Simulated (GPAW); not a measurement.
# carbon nanotube (4, 4); one C replaced by B: current against bias, fitted and tested on a withheld row

System: carbon nanotube (4, 4); one C replaced by B, 191 C and 1 B in the cell. Cell as run: a = 13.424, b = 13.424, c = 29.514 Å, angles 90.0, 90.0, 90.0°, 192 atoms. From the study “The basis that the transmission of a carbon nanotube (4, 4); one C replaced by B needs”.

Method: GPAW LCAO, PAW setups; Landauer transmission from Green's functions with principal layers (ASE), zero bias; GPAW LCAO, PAW setups; Landauer transmission from Green's functions with principal layers (ASE), zero bias (GPAW 26.7.0). Settings shared by all rows: szp(dzp) basis, PBE, grid spacing 0.2 Å, smearing width 0.1 eV, energies (-2, 2, 0.05) eV, broadening 0.0001 eV, 1×1×3 SCF mesh, 15 k-points along the leads, period 7.37854 Å, temperature 300 K, repeats 2. The geometry was built from estimated bond lengths and not relaxed, so the numbers describe this model structure. The run had no spin polarisation, so a magnetic state, which chains and small molecules with open shells often have, wasn't tested. The currents use the zero-bias T(E) throughout, which holds only while the bias is small against the distance to the nearest feature.

Current through one cell, from the zero-bias transmission. not self-consistent under bias; the bias window is split evenly.

The table, with one value held back:

```
bias (V)  current (μA)
     0.1          15.0
     0.2          30.0
     0.5             ?
       1         148.6
     1.5         220.0
       2         287.9
```

What current should the row at bias = 0.5 V hold? Fit a suitable law to the other rows.

**Law.** With a transmission fixed at zero bias and a window split evenly, the current is odd in the bias: the first term is the conductance and the next ones follow the change of the transmission across the window. In symbols, I = c1 V + c3 V³ + c5 V⁵, with current in μA.

**Fit.** Least squares on 5 rows gives c1 = 150.119, c3 = -1.5212 and c5 = -0.0052595.

```
bias (V)  computed     fit  computed − fit
     0.1      15.0   15.01           -0.01
     0.2      30.0   30.01           -0.01
       1     148.6  148.59            0.01
     1.5     220.0  220.00            0.00
       2     287.9  287.90            0.00
```

In this fit the linear term is a conductance of 1.94 G₀ (G₀ = 77.48 μS).

**Prediction.** At bias = 0.5 V the law predicts 74.87 μA. The computed value is 74.8 μA, within one unit of its last digit of the prediction. The row lies between fitted rows, so this is an interpolation. The miss is of the size of the rounding of the printed values.

The run (GPAW, transmission, PBE, LCAO, BC191, 192 atoms, k-mesh 1×1×3, basis szp(dzp), transverse mesh 1×1) took 42 min on 1 thread of Arm Neoverse V1, shared host.

[Logs are printed without paths, hosts, clocks, repeated set-up lines and the standing remarks that a program may print on its own settings, such as how far it seeks lower states.]

[Hosts, paths, dates, database ids (printed as entryN), source tags and the programs' standing remarks are cut or masked in the printed files.]
